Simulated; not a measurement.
# Lattice dynamics of ScAs (model cell, started as CsCl type)

Task: relax ScAs (model cell, started as CsCl type), then find its harmonic phonons.

Program: an electronic-structure code. Level of theory: DFT PBE, scalar-relativistic, plane waves, PAW; PAW set soft_1. Results are calculated unless marked as measured.

The structure was built from a prototype and need not be the compound's stable phase.

### Step 1. The starting structure

Symmetry: Pm-3m, No. 221, cubic system. The conventional cell has a = 3.356 Å, b = 3.356 Å, c = 3.356 Å, α = 90.00°, β = 90.00°, γ = 90.00°. Nearest to Sc lie 8 As at 2.91 Å. As has 8 Sc at 2.91 Å nearest. Farther neighbours are not listed.

### Step 2. Bringing the structure to rest

The cell and atoms are relaxed, since residual forces and stress would shift the frequencies.

Contents of input.yaml:

```yaml
crystal:
  lattice:
    - [3.35648, 0.0, 0.0]
    - [0.0, 3.35648, 0.0]
    - [0.0, 0.0, 3.35648]
  atoms:
    - { symbol: Sc, position: [0.0, 0.0, 0.0] }
    - { symbol: As, position: [0.5, 0.5, 0.5] }
kpoints:
  mp_grid: { grid: [12, 12, 12] }
hamiltonian:
  xc: pbe
  pseudopotentials: { kind: paw, paw: { folder: soft_1 } }
scf:
  occupations: { method: gaussian, width: 0.1 }
output:
  forces: true
  stress: true
  eigenvalues: true
  write_density: true
  write_potential: true
  elf: true
  volumetric_format: npy
relax:
  adjacent_minimum: "off"
  f_tol: 0.005
  max_steps: 80
  cell: { stress_tol: 0.05 }
```

Launch:

```sh
dft run input.yaml --threads 4 --pin off --max-ram 10240MiB --backend cpu --events-out ev --progress --plain --runs-dir out
```

Numbers of over 12 decimals in the logs are rounded to 6 here.

Log:

```text
Engine: dft, aarch64-unknown-linux-gnu
Pseudopotentials: kind: paw
Pseudopotential: Sc, paw, valence charge 11, recommended cutoff 420 eV (normal), soft_1/Sc.paw
Pseudopotential: As, paw, valence charge 15, recommended cutoff 420 eV (normal), soft_1/As.paw
Functional definition: PBE
  parameter kappa = 0.804
  parameter beta = 0.066725
  exchange = pbe_x(kappa = kappa, mu = beta*pi^2/3)
  correlation = pbe_c(beta = beta)
Crystal: 2 atoms, lattice volume = 37.814 Å³
Basis set: ecut = 420 eV, 739 PW (Γ), exchange–correlation on 48×48×48 points (8 copies of the dense FFT grid, shifted against one another)
Bands: 17, of which v1, the nominal top of the filled ones, is band 13 counted from 1 (12 counted from 0)
Symmetry: 48 space group operations
Space group: Pm-3m (ITA 221), of the structure as read, at distance tolerance 3.4e-5 Å
k-points: 84 of 1728
Non-local potential: Sc, projectors of the file, l = 0: 3, l = 1: 2, l = 2: 3, l = 3: 1
Non-local potential: As, projectors of the file, l = 0: 2, l = 1: 2, l = 2: 3, l = 3: 1
PAW form: soft (Blöchl's): semilocal exchange-correlation on the pseudo side does not see the compensation charge
PAW one-centre angular grid: Sc, 590 points (default); XC on 64 Gauss nodes
PAW one-centre angular grid: As, 590 points (default); XC on 64 Gauss nodes
Initial density: superposition of atomic densities (chi_scale 0.1, normalization cell, long waves kept (reshape's long-wave potential 0.00 eV rms))
Initial wavefunctions: pseudopotential atomic-orbital guess
Functional: x = pbe(κ = 0.804, μ = 0.219515), c = pbe(β = 0.066725)
SCF iter   1: F=—  HF=-6994.054413 eV  |F-HF|=—  |Δ(HF+E_count)|=         —  Δρ=4.79e-2  dr2=1.45e0  ethr=3.10e-3  ⟨swp⟩=5.0  Hψ=5957  notcnv=0
preconditioner: auto → none  [metal: Δε(μ)=0.013 eV  Ē_g=6.079 eV  σ=0.100 eV  W_gap=0.08  n_scr=6 (ndim 8)  ℏωp=17.1 eV  f_vac=0.000  D(μ)=3.21/eV (n_scr^D=32)  sad-step TF]
SCF iter   2: F=—  HF=-6993.859506 eV  |F-HF|=—  |Δ(HF+E_count)|=   1.95e-1  Δρ=2.99e-2  dr2=5.86e-1  ethr=3.10e-3  ⟨swp⟩=2.0  Hψ=2383  notcnv=0  defer=2
SCF iter   3: F=—  HF=-6993.738126 eV  |F-HF|=—  |Δ(HF+E_count)|=   1.21e-1  Δρ=3.09e-3  dr2=4.34e-3  ethr=2.26e-3  ⟨swp⟩=2.4  Hψ=2276  notcnv=0  defer=2
SCF iter   4: F=—  HF=-6993.733213 eV  |F-HF|=—  |Δ(HF+E_count)|=   4.91e-3  Δρ=1.44e-3  dr2=5.60e-4  ethr=1.67e-5  ⟨swp⟩=2.0  Hψ=2726  notcnv=0  defer=2
SCF iter   5: F=—  HF=-6993.733686 eV  |F-HF|=—  |Δ(HF+E_count)|=   4.73e-4  Δρ=5.23e-4  dr2=9.01e-5  ethr=2.15e-6  ⟨swp⟩=2.6  Hψ=2544  notcnv=0  defer=2
SCF iter   6: F=—  HF=-6993.733608 eV  |F-HF|=—  |Δ(HF+E_count)|=   7.77e-5  Δρ=1.03e-4  dr2=3.12e-6  ethr=3.47e-7  ⟨swp⟩=2.0  Hψ=2521  notcnv=0  defer=2
SCF iter   7: F=-6993.733608 eV  HF=-6993.733608 eV  |F-HF|=7.11e-9  |Δ(HF+E_count)|=   4.54e-7  Δρ=9.91e-6  dr2=2.58e-8  ethr=3.85e-10  ⟨swp⟩=5.3  Hψ=8435  notcnv=0
SCF 1 converged in 7 iterations: F = -6993.733608 eV  dr2 = 2.58e-8
  greatest PAW one-centre occupation: 0.999 electrons in one spin orbital (limit 2), on the As atom at site 1 (counted from 0), in its partial waves of l = 2
relax step   1: F+E_penalty+E_count = -6993.73360755 eV  Δ(F+E_penalty+E_count) = +0.000e0 eV  max|allowed force component| = 6.048e-30 eV/Å  Δτ_max = 0.0000 Å  P = +2.727 GPa  Ω = 37.814 Å³  (7 SCF iters, dr2 threshold 1.00e-7 eV, accepted)
Crystal: 2 atoms, lattice volume = 40.088 Å³
Basis set: ecut = 420 eV, 751 PW (Γ), exchange–correlation on 48×48×48 points (8 copies of the dense FFT grid, shifted against one another)
Initial density: handed on by an earlier stage of this run
Initial wavefunctions: those handed on with the density
iter 1 solved again at ethr=6.25e-5 eV; its pass at ethr=3.10e-3 eV (dr2=1.63e-2 eV) is discarded
SCF iter   1: F=—  HF=-6993.738207 eV  |F-HF|=—  |Δ(HF+E_count)|=         —  Δρ=4.24e-3  dr2=1.63e-2  ethr=6.25e-5  ⟨swp⟩=1.1  Hψ=8176  notcnv=0
preconditioner: auto → none  [metal: Δε(μ)=0.015 eV  Ē_g=6.398 eV  σ=0.100 eV  W_gap=0.08  n_scr=6 (ndim 8)  ℏωp=16.6 eV  f_vac=0.000  D(μ)=1.50/eV (n_scr^D=18)]
SCF iter   2: F=—  HF=-6993.734806 eV  |F-HF|=—  |Δ(HF+E_count)|=   3.40e-3  Δρ=8.25e-4  dr2=4.27e-4  ethr=6.25e-5  ⟨swp⟩=2.0  Hψ=1659  notcnv=0
SCF iter   3: F=—  HF=-6993.734715 eV  |F-HF|=—  |Δ(HF+E_count)|=   9.02e-5  Δρ=3.26e-4  dr2=2.40e-5  ethr=1.64e-6  ⟨swp⟩=2.0  Hψ=2441  notcnv=0
SCF iter   4: F=—  HF=-6993.734672 eV  |F-HF|=—  |Δ(HF+E_count)|=   4.35e-5  Δρ=1.55e-4  dr2=7.31e-6  ethr=9.21e-8  ⟨swp⟩=2.0  Hψ=2394  notcnv=0
SCF iter   5: F=—  HF=-6993.734675 eV  |F-HF|=—  |Δ(HF+E_count)|=   3.25e-6  Δρ=6.80e-5  dr2=1.11e-6  ethr=2.81e-8  ⟨swp⟩=1.5  Hψ=1489  notcnv=0
SCF iter   6: F=-6993.734676 eV  HF=-6993.734676 eV  |F-HF|=1.42e-9  |Δ(HF+E_count)|=   4.33e-7  Δρ=1.31e-5  dr2=3.81e-8  ethr=7.69e-10  ⟨swp⟩=8.8  Hψ=10489  notcnv=0
SCF 2 converged in 6 iterations: F = -6993.734676 eV  dr2 = 3.81e-8
  Residual-converged pass: ⟨swp⟩=1.0  Hψ=1768  notcnv=0  max |occ|·‖R‖ = 7.1e-9 eV (tolerance 1.0e-8 eV)  dr2=3.81e-8  dr2_onsite=2.46e-8  max |Δocc| = 1.7e-10
relax step   2: F+E_penalty+E_count = -6993.73467553 eV  Δ(F+E_penalty+E_count) = -1.068e-3 eV  max|allowed force component| = 6.574e-31 eV/Å  Δτ_max = 0.0000 Å  P = -2.297 GPa  Ω = 40.088 Å³  energy of the carried Pulay correction = -2.438e-4 eV  (6 SCF iters, dr2 threshold 2.00e-7 eV, accepted)
Crystal: 2 atoms, lattice volume = 39.015 Å³
iter 1 solved again at ethr=1.22e-5 eV; its pass at ethr=3.10e-3 eV (dr2=3.17e-3 eV) is discarded
SCF iter   1: F=—  HF=-6993.743728 eV  |F-HF|=—  |Δ(HF+E_count)|=         —  Δρ=1.91e-3  dr2=3.17e-3  ethr=1.22e-5  ⟨swp⟩=1.0  Hψ=7975  notcnv=0
preconditioner: auto → none  [metal: Δε(μ)=0.019 eV  Ē_g=6.424 eV  σ=0.100 eV  W_gap=0.11  n_scr=6 (ndim 8)  ℏωp=16.8 eV  f_vac=0.000  D(μ)=1.86/eV (n_scr^D=18)]
SCF iter   2: F=—  HF=-6993.743083 eV  |F-HF|=—  |Δ(HF+E_count)|=   6.45e-4  Δρ=4.36e-4  dr2=1.33e-4  ethr=1.22e-5  ⟨swp⟩=2.0  Hψ=1603  notcnv=0
SCF iter   3: F=—  HF=-6993.743014 eV  |F-HF|=—  |Δ(HF+E_count)|=   6.89e-5  Δρ=1.36e-4  dr2=4.13e-6  ethr=5.11e-7  ⟨swp⟩=2.0  Hψ=2428  notcnv=0
SCF iter   4: F=—  HF=-6993.743016 eV  |F-HF|=—  |Δ(HF+E_count)|=   1.50e-6  Δρ=5.73e-5  dr2=9.99e-7  ethr=1.59e-8  ⟨swp⟩=2.0  Hψ=2311  notcnv=0
iter 5 did not close the SCF: its close was put off for the readings that it lacked (scf_convergence_deferred on its scf_iter line)
SCF iter   5: F=-6993.743016 eV  HF=-6993.743016 eV  |F-HF|=1.13e-9  |Δ(HF+E_count)|=   4.96e-7  Δρ=4.74e-6  dr2=3.20e-9  ethr=3.84e-9  ⟨swp⟩=2.0  Hψ=1770  notcnv=0
SCF iter   6: F=-6993.743016 eV  HF=-6993.743016 eV  |F-HF|=7.28e-12  |Δ(HF+E_count)|=   1.63e-9  Δρ=1.11e-6  dr2=1.91e-10  ethr=1.23e-11  ⟨swp⟩=4.2  Hψ=7544  notcnv=0
the search or the solves at the SCF's close seem to have found levels that the self-consistency loop had missed (the run counts 1). By its estimate they hold under 1e-12 electrons; where the run keeps them, the occupations were computed again with them
SCF 3 converged in 6 iterations: F = -6993.743016 eV  dr2 = 1.91e-10
relax step   3: F+E_penalty+E_count = -6993.74301625 eV  Δ(F+E_penalty+E_count) = -8.341e-3 eV  max|allowed force component| = 1.479e-31 eV/Å  Δτ_max = 0.0000 Å  P = -0.110 GPa  Ω = 39.015 Å³  energy of the carried Pulay correction = -1.306e-4 eV  (6 SCF iters, dr2 threshold 2.00e-7 eV, accepted)
[...]
relax step   4: F+E_penalty+E_count = -6993.74303860 eV  Δ(F+E_penalty+E_count) = -2.235e-5 eV  max|allowed force component| = 4.602e-31 eV/Å  Δτ_max = 0.0000 Å  P = -0.002 GPa  Ω = 38.966 Å³  energy of the carried Pulay correction = -1.253e-4 eV  (6 SCF iters, accepted)
Initial wavefunctions: pseudopotential atomic-orbital guess (no wavefunctions were taken with the density)
iter 1 solved again at ethr=2.22e-8 eV; its pass at ethr=3.10e-3 eV (dr2=5.77e-6 eV) is discarded
SCF iter   1: F=—  HF=-6993.743204 eV  |F-HF|=—  |Δ(HF+E_count)|=         —  Δρ=7.58e-5  dr2=7.49e-8  ethr=2.22e-8  ⟨swp⟩=2.9  Hψ=9642  notcnv=0
preconditioner: auto → none  [metal: Δε(μ)=0.032 eV  Ē_g=6.453 eV  σ=0.100 eV  W_gap=0.18  n_scr=6 (ndim 8)  ℏωp=16.8 eV  f_vac=0.000  D(μ)=1.76/eV (n_scr^D=18)]
SCF iter   2: F=—  HF=-6993.743168 eV  |F-HF|=—  |Δ(HF+E_count)|=   3.57e-5  Δρ=3.81e-5  dr2=2.12e-8  ethr=2.88e-10  ⟨swp⟩=2.1  Hψ=2468  notcnv=0
SCF iter   3: F=—  HF=-6993.743171 eV  |F-HF|=—  |Δ(HF+E_count)|=   2.56e-6  Δρ=6.21e-6  dr2=8.71e-10  ethr=8.15e-11  ⟨swp⟩=2.0  Hψ=1770  notcnv=0
SCF iter   4: F=—  HF=-6993.743171 eV  |F-HF|=—  |Δ(HF+E_count)|=   6.77e-8  Δρ=4.38e-7  dr2=1.92e-11  ethr=3.35e-12  ⟨swp⟩=2.0  Hψ=2442  notcnv=0
iter 5 did not close the SCF: its close was put off for the readings that it lacked (scf_convergence_deferred on its scf_iter line)
SCF iter   5: F=-6993.743171 eV  HF=-6993.743171 eV  |F-HF|=6.37e-12  |Δ(HF+E_count)|=  1.82e-10  Δρ=1.23e-7  dr2=1.47e-12  ethr=1.00e-12  ⟨swp⟩=1.0  Hψ=1428  notcnv=0
iter 6 did not close the SCF: its close was put off for the readings that it lacked (scf_convergence_deferred on its scf_iter line)
SCF iter   6: F=-6993.743171 eV  HF=-6993.743171 eV  |F-HF|=9.09e-13  |Δ(HF+E_count)|=  8.19e-12  Δρ=1.47e-8  dr2=4.63e-14  ethr=1.00e-12  ⟨swp⟩=1.0  Hψ=1428  notcnv=0
iter 7 did not close the SCF: its close was put off for the readings that it lacked (scf_convergence_deferred on its scf_iter line)
SCF iter   7: F=-6993.743171 eV  HF=-6993.743171 eV  |F-HF|=0.00e0  |Δ(HF+E_count)|=    0.00e0  Δρ=3.09e-9  dr2=1.31e-15  ethr=1.00e-12  ⟨swp⟩=1.0  Hψ=1428  notcnv=0
iter 8 did not close the SCF: its close was put off for the readings that it lacked (scf_convergence_deferred on its scf_iter line)
SCF iter   8: F=-6993.743171 eV  HF=-6993.743171 eV  |F-HF|=0.00e0  |Δ(HF+E_count)|=  9.09e-13  Δρ=2.62e-10  dr2=2.90e-17  ethr=1.00e-12  ⟨swp⟩=1.0  Hψ=1428  notcnv=0
SCF iter   9: F=-6993.743171 eV  HF=-6993.743171 eV  |F-HF|=0.00e0  |Δ(HF+E_count)|=    0.00e0  Δρ=5.83e-11  dr2=6.23e-19  ethr=1.00e-12  ⟨swp⟩=1.9  Hψ=3564  notcnv=0
SCF 5 converged in 9 iterations: F = -6993.743171 eV  dr2 = 6.23e-19
relax step   5: F+E_penalty+E_count = -6993.74317100 eV  Δ(F+E_penalty+E_count) = -1.324e-4 eV  max|allowed force component| = 4.109e-31 eV/Å  Δτ_max = 0.0000 Å  P = +0.000 GPa  Ω = 38.966 Å³  stress off target by 1.06e-4 GPa  SCF on the basis re-selected at this cell (its energy is not comparable with the rows above)  (9 SCF iters)
basis re-selected at this cell: Δ(F+E_penalty+E_count) = -1.324e-4 eV, ΔP = +0.002 GPa vs the last step (what re-selecting the basis moved, of the pressure what is left beyond the Pulay correction that the steps carried, after the strain that the cell walked since its last selection, with what the two solves' SCF thresholds leave and, on support functions, any second-order correction that the steps lacked; it is no m [...]
SCF converged after 9 iterations
Free energy (F): -6993.743171 eV
Harris-Foulkes:  -6993.743171 eV  (|F-HF|=0.00e0)
Internal energy: -6993.734368 eV  (E = F + TS)
E sigma→0 (E₀):  -6993.738770 eV
Entropy (-TS):   -0.008803 eV (-4.401 meV/atom)
Fermi energy:    11.935512 eV
--- Per-component energies (eV) ---
  E_band       = -347.848592
  E_kinetic    = 306.369471
  E_local      = -2544.632956  (includes V_loc(G=0)·N_el)
  E_nonlocal   = -250.645011
  E_hartree    = 1303.694746
  E_xc         = -157.451501
  E_vxc        = -180.913340  (∫ρ·V_xc dr)
  E_paw        = -3004.216904  (= ΣΔE_a)
  E_vpaw       = -285.416296  (= ΣTr[D̂ρ^β])
  E_aug_tail   = 0.000047  (compensation charges beyond the density's cutoff)
  E_ewald      = -2646.852261
  E_smearing   = -0.008803  (= −TS)
  E_closure    = -0.000000  (closes the sum)
  Σ components = -6993.743171   (vs F -6993.743171, Δ=0.00e0)
--- Forces (eV/Å), atoms counted from 1 ---
  atom   1  Sc     0.00000000    -0.00000000    -0.00000000
  atom   2  As    -0.00000000     0.00000000    -0.00000000
  max |Σ_I F_I| component: 8.55e-31 eV/Å
--- Stress (GPa, compression-positive) ---
        0.000106      -0.000000       0.000000
       -0.000000       0.000106       0.000000
        0.000000       0.000000       0.000106
  P = ⅓ Tr σ = 0.0001 GPa (0.001 kbar)
--- Band table (eV; the first three rows and the last of 84) ---
  k-point 0: bands = [... 9 lower, -0.4403, 11.2688, 11.2688, 12.3115, 12.3115, 12.3115, 14.3167, 14.3167]
  k-point 1: bands = [... 9 lower, -0.3654, 10.7002, 11.3117, 12.1920, 12.1920, 12.4654, 14.3278, 14.4924]
  k-point 2: bands = [... 9 lower, -0.1480, 9.5306, 11.4339, 11.9254, 11.9254, 12.8501, 14.3583, 14.9314]
  k-point 83: bands = [... 9 lower, 3.2460, 7.7580, 7.7580, 7.7580, 15.0181, 15.0181, 15.0181, 15.2711]
--- Relaxed structure (4 steps of the walk, 4 accepted, 1 SCFs on fresh bases) ---
  F+E_penalty+E_count = -6993.74317100 eV   max|allowed force component| = 4.109e-31 eV/Å   (the final SCF, on the basis selected at the relaxed cell)
  cell:  # Å, volume = 38.9664 Å³
    - [3.390236, 0, 0]
    - [0, 3.390236, 0]
    - [0, 0, 3.390236]
  atoms:
    - { symbol: Sc, position: [0, 0, 0] }
    - { symbol: As, position: [0.5, 0.5, 0.5] }
```

Wall time 3.9 s (4 threads of Arm Neoverse V2, shared host); peak memory 0.38 GiB; 14 s of CPU time.

Relaxation path:

```tsv
step	energy less that of the first step (eV)	largest force component (eV/Å)	pressure (GPa)	volume (Å³)
1	0.0000	0.0000	2.73	37.81
2	-0.0011	0.0000	-2.30	40.09
3	-0.0094	0.0000	-0.11	39.02
4	-0.0094	0.0000	0.00	38.97
5*	-0.0096	0.0000	0.00	38.97
```

Relaxation steps marked * repeat the geometry before them on a plane-wave basis chosen anew for their cell, so energy and pressure can jump there.

Forces are held to the 48 operations that the run works with; a distortion that breaks them can't arise in this run.

```tsv
conventional cell, symmetrised	before	after	change
a (Å)	3.356	3.390	+1.0 %
b (Å)	3.356	3.390	+1.0 %
c (Å)	3.356	3.390	+1.0 %
volume (Å³/atom)	18.91	19.48	+3.0 %
```

The relaxed structure:

```xyz
2
Lattice="3.3902 0.0000 0.0000 0.0000 3.3902 0.0000 0.0000 0.0000 3.3902" Properties=species:S:1:pos:R:3 pbc="T T T"
Sc    0.0000    0.0000    0.0000
As    1.6951    1.6951    1.6951
```

This step gave:

```
pressure          : 1.06e-4 GPa
volume per atom   : 19.48 Å³
gap on the k-mesh : 0 eV
```

Electrostatic potential energy in the ac plane at fractional y = 0.000, with atoms of Sc within 0.2 Å of it. With pseudopotentials it is smooth inside the atoms' cores, unlike the true potential.

Values in eV, 14 rows by 14 columns, each cell a mean:
```
-44 -41 -31 -14   1   8  11  12  11   7  -1 -16 -33 -42
-37 -32 -20  -7   4  10  12  12  12   9   3  -9 -22 -33
-19 -15  -7   2   8  11  13  13  12  11   7   0  -9 -16
 -3  -1   3   7  10  12  13  14  13  12  10   7   3  -1
  7   7   9  11  12  13  14  14  14  13  12  11   9   7
 10  11  12  13  14  14  14  14  14  14  13  12  12  11
 12  12  12  13  14  14  14  14  14  14  14  13  12  12
 11  11  12  13  14  14  14  14  14  14  13  13  12  11
  8   9  10  11  13  14  14  14  14  13  12  11  10   8
  0   1   5   8  11  13  14  14  14  12  10   8   4   1
-17 -13  -5   3   8  11  13  13  13  11   7   2  -7 -14
-34 -29 -18  -5   5  10  12  12  12   9   3  -7 -20 -31
-43 -40 -29 -13   1   9  11  12  11   7  -1 -15 -32 -41
-44 -43 -34 -17   0   8  11  12  10   7  -3 -19 -37 -44
```
Columns run along a (3.4 Å; values clipped at the 3rd and 97th percentile), rows up along c (3.4 Å). Atoms in or near the plane, at fractional coordinates: Sc at (0.00, 0.00).

ELF in the ac plane at fractional y = 0.000, with atoms of Sc within 0.2 Å of it. It is the smooth field of the valence electrons, not physical close to the nuclei.

Values, 14 rows by 14 columns, each cell a mean:
```
0.21 0.43 0.64 0.54 0.18 0.06 0.10 0.13 0.09 0.06 0.24 0.57 0.63 0.38
0.57 0.64 0.64 0.40 0.12 0.08 0.14 0.17 0.13 0.07 0.16 0.45 0.65 0.63
0.60 0.56 0.42 0.20 0.08 0.12 0.18 0.21 0.17 0.10 0.09 0.23 0.45 0.57
0.28 0.23 0.14 0.09 0.11 0.17 0.21 0.23 0.21 0.16 0.10 0.09 0.16 0.24
0.06 0.06 0.08 0.11 0.17 0.21 0.22 0.23 0.22 0.20 0.16 0.10 0.07 0.06
0.08 0.10 0.13 0.18 0.22 0.22 0.22 0.22 0.22 0.22 0.21 0.17 0.13 0.09
0.12 0.14 0.18 0.21 0.23 0.23 0.22 0.22 0.22 0.23 0.23 0.21 0.17 0.13
0.09 0.11 0.14 0.19 0.22 0.22 0.22 0.22 0.22 0.22 0.21 0.18 0.14 0.10
0.05 0.06 0.08 0.13 0.18 0.22 0.22 0.23 0.22 0.21 0.17 0.12 0.08 0.06
0.21 0.17 0.11 0.08 0.12 0.18 0.22 0.23 0.22 0.17 0.11 0.08 0.12 0.18
0.57 0.52 0.37 0.17 0.08 0.13 0.19 0.21 0.18 0.11 0.09 0.20 0.40 0.54
0.60 0.65 0.62 0.37 0.11 0.08 0.14 0.18 0.13 0.08 0.14 0.42 0.64 0.64
0.28 0.47 0.65 0.52 0.17 0.06 0.11 0.14 0.10 0.06 0.23 0.56 0.64 0.43
0.04 0.28 0.60 0.57 0.21 0.05 0.09 0.12 0.08 0.06 0.28 0.60 0.57 0.21
```
Columns run along a (3.4 Å), rows up along c (3.4 Å). Atoms in or near the plane, at fractional coordinates: Sc at (0.00, 0.00).

Valence density in the ac plane at fractional y = 0.000, with atoms of Sc within 0.2 Å of it. It is the smooth field of the valence electrons, not physical close to the nuclei.

Values in e/Å³, 14 rows by 14 columns, each cell a mean:
```
7.8 6.5 3.7 1.3 0.3 0.1 0.1 0.1 0.1 0.1 0.4 1.6 4.2 6.8
5.0 3.9 2.1 0.7 0.2 0.1 0.1 0.1 0.1 0.1 0.3 0.9 2.4 4.2
1.9 1.5 0.8 0.3 0.2 0.1 0.1 0.1 0.1 0.1 0.2 0.4 0.9 1.6
0.5 0.4 0.3 0.2 0.1 0.1 0.1 0.1 0.1 0.1 0.1 0.2 0.3 0.4
0.2 0.1 0.1 0.1 0.1 0.1 0.1 0.1 0.1 0.1 0.1 0.1 0.1 0.1
0.1 0.1 0.1 0.1 0.1 0.1 0.1 0.1 0.1 0.1 0.1 0.1 0.1 0.1
0.1 0.1 0.1 0.1 0.1 0.1 0.1 0.1 0.1 0.1 0.1 0.1 0.1 0.1
0.1 0.1 0.1 0.1 0.1 0.1 0.1 0.1 0.1 0.1 0.1 0.1 0.1 0.1
0.1 0.1 0.1 0.1 0.1 0.1 0.1 0.1 0.1 0.1 0.1 0.1 0.1 0.1
0.4 0.3 0.2 0.2 0.1 0.1 0.1 0.1 0.1 0.1 0.1 0.2 0.2 0.3
1.6 1.2 0.7 0.3 0.2 0.1 0.1 0.1 0.1 0.1 0.2 0.3 0.7 1.3
4.4 3.5 1.9 0.7 0.2 0.1 0.1 0.1 0.1 0.1 0.3 0.8 2.1 3.7
7.4 6.1 3.5 1.2 0.3 0.1 0.1 0.1 0.1 0.1 0.4 1.5 3.9 6.5
8.7 7.4 4.4 1.6 0.4 0.1 0.1 0.1 0.1 0.2 0.5 1.9 5.0 7.8
```
Columns run along a (3.4 Å), rows up along c (3.4 Å). Atoms in or near the plane, at fractional coordinates: Sc at (0.00, 0.00).

In this step the volume went from 18.91 to 19.48 Å³/atom.

### Step 3. Relaxing to small forces for the phonons

Phonons need a cell at rest on their own settings, so the relaxation is repeated with tight tolerances on forces and stress on the k mesh and occupations of the first response run.

input.yaml, the sections that differ from step 2:

```yaml
crystal:
  lattice:
    - [3.3902362257, 0.0, 0.0]
    - [0.0, 3.3902362257, 0.0]
    - [0.0, 0.0, 3.3902362257]
  atoms:
    - { symbol: Sc, position: [0.0, 0.0, 0.0] }
    - { symbol: As, position: [0.5, 0.5, 0.5] }
scf:
  occupations: { method: methfessel_paxton, width: 0.2 }
output:
  forces: true
  stress: true
  eigenvalues: true
relax:
  adjacent_minimum: "off"
  f_tol: 0.001
  max_steps: 60
  cell: { stress_tol: 0.01 }
# kpoints, hamiltonian: as in step 2
```

Log:

```text
[...]
Crystal: 2 atoms, lattice volume = 38.966 Å³
Basis set: ecut = 420 eV, 751 PW (Γ), exchange–correlation on 48×48×48 points (8 copies of the dense FFT grid, shifted against one another)
Bands: 17, of which v1, the nominal top of the filled ones, is band 13 counted from 1 (12 counted from 0)
Symmetry: 48 space group operations
[...]
k-points: 84 of 1728
[...]
k-point 83: bands = [... 9 lower, 3.2478, 7.7583, 7.7583, 7.7583, 15.0178, 15.0178, 15.0178, 15.2683]
--- Relaxed structure (1 steps of the walk, 1 accepted, 1 SCFs on fresh bases) ---
[...]
cell:  # Å, volume = 38.9664 Å³
    - [3.3902362257, 0.0, 0.0]
    - [0.0, 3.3902362257, 0.0]
    - [0.0, 0.0, 3.3902362257]
  atoms:
    - { symbol: Sc, position: [0.0, 0.0, 0.0] }
    - { symbol: As, position: [0.500000, 0.500000, 0.500000] }
[key lines of the parts left out:]
SCF converged after 6 iterations
Free energy (F): -6993.738272 eV
Fermi energy:    11.942920 eV
P = ⅓ Tr σ = -0.0099 GPa (-0.099 kbar)
```

Run time: 1.6 s. Hardware: 4 threads; peak memory 0.37 GiB; 5.7 s of CPU time.

Little changed from the start: no atom moved by 0.005 Å and no cell edge by 0.1 %.

This step gave:

```yaml
pressure: -0.009910 GPa
```

The forces vanish by symmetry and the pressure is -0.010 GPa, within the tolerances set. The cell now holds 19.48 Å³/atom.

[end of part 1 of 2]

[Logs are printed without paths, hosts, clocks, repeated set-up lines and the standing remarks that a program may print on its own settings, such as how far it seeks lower states.]

[Hosts, paths, dates, database ids (printed as entryN), source tags and the programs' standing remarks are cut or masked in the printed files.]
